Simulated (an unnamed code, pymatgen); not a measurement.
# Powder indexing, worked

A single-phase powder gives the lines below with neutrons of λ = 1.1545 Å. It contains Zr, Na and F.

The pattern is calculated, not measured: kinematic powder neutron diffraction, constant wavelength, bound coherent scattering lengths of natural elements, Lorentz factor 1/(sin² θ cos θ), nuclear scattering alone (pymatgen; isotropic B of 0.79 Å² (Zr), 0.96 Å² (Na) and 1.07 Å² (F)). Listed are lines of intensity 0.5 or more between 2° and 90°.

2θ in degrees (relative intensity): 15.194 (46), 21.551 (14), 26.474 (42), 30.663 (100), 34.388 (35), 37.789 (9.4), 43.915 (94), 46.732 (23), 49.424 (5.5), 52.012 (29), 54.511 (39), 56.935 (12), 59.294 (7.7), 63.849 (21), 66.060 (18), 68.234 (4.4), 70.375 (14), 72.488 (63), 74.576 (14), 76.644 (2.4), 80.729 (50), 82.753 (7.0), 84.768 (6.0), 86.776 (12)

Q: What are the crystal system, the lattice parameters and the possible space groups?

Take 1/d² = (2 sin θ/λ)² for each line. The values are whole multiples N of one number, 0.052450 Å⁻², so the metric is cubic with N = h² + k² + l².

| 2θ (°) | 1/d² (Å⁻²) | N | hkl | a = d√N (Å) |
| --- | --- | --- | --- | --- |
| 15.194 | 0.05245 | 1 | 100 | 4.3663 |
| 21.551 | 0.10490 | 2 | 110 | 4.3664 |
| 26.474 | 0.15735 | 3 | 111 | 4.3664 |
| 30.663 | 0.20980 | 4 | 200 | 4.3664 |
| 34.388 | 0.26224 | 5 | 210 | 4.3665 |
| 37.789 | 0.31470 | 6 | 211 | 4.3664 |
| 43.915 | 0.41959 | 8 | 220 | 4.3665 |
| 46.732 | 0.47205 | 9 | 221, 300 | 4.3665 |
| 49.424 | 0.52450 | 10 | 310 | 4.3664 |
| 52.012 | 0.57696 | 11 | 311 | 4.3664 |
| 54.511 | 0.62940 | 12 | 222 | 4.3664 |
| 56.935 | 0.68185 | 13 | 320 | 4.3664 |
| 59.294 | 0.73431 | 14 | 321 | 4.3664 |
| 63.849 | 0.83918 | 16 | 400 | 4.3665 |
| 66.060 | 0.89164 | 17 | 410, 322 | 4.3665 |
| 68.234 | 0.94410 | 18 | 411, 330 | 4.3664 |
| 70.375 | 0.99655 | 19 | 331 | 4.3664 |
| 72.488 | 1.04901 | 20 | 420 | 4.3664 |
| 74.576 | 1.10144 | 21 | 421 | 4.3665 |
| 76.644 | 1.15390 | 22 | 332 | 4.3664 |
| 80.729 | 1.25878 | 24 | 422 | 4.3665 |
| 82.753 | 1.31123 | 25 | 430, 500 | 4.3665 |
| 84.768 | 1.36369 | 26 | 431, 510 | 4.3665 |
| 86.776 | 1.41613 | 27 | 511, 333 | 4.3665 |

Cell: a = 4.3664 Å; volume 83.2 Å³.

In the true structure no condition holds for general hkl: the lattice is primitive. The space group sets no further condition on zones or rows. Absences alone leave P23, Pm-3, P432, P-43m and Pm-3m; intensities must choose among them.

The lines alone don't give the cell's content. In the model, 1 formula unit of NaZrF3 fills the cell, 16.6 Å³ a site, density 3.42 g/cm³.

The structure behind the pattern is NaZrF3 in Pm-3m (no. 221):

| site | atom | x | y | z |
| --- | --- | --- | --- | --- |
| 1b | Zr | 1/2 | 1/2 | 1/2 |
| 1a | Na | 0 | 0 | 0 |
| 3c | F | 0 | 1/2 | 1/2 |

The structure is made up (other elements in a known structure type) and was relaxed with DFT (PBE) in that symmetry; it need not be stable.

Measured cost of the runs behind these results (NaZrF3), all on 4 threads of Arm Neoverse V2, shared host:

| program | run | level | atoms | k-mesh | cutoff | wall time |
| --- | --- | --- | --- | --- | --- | --- |
| pymatgen | neutron powder pattern | – | – | – | – | 1.1 s |
| unnamed code | cell relaxation | PBE | 5 | 6×6×6 | 420 eV | 4 s |

[A formula made up here can match a known compound.]
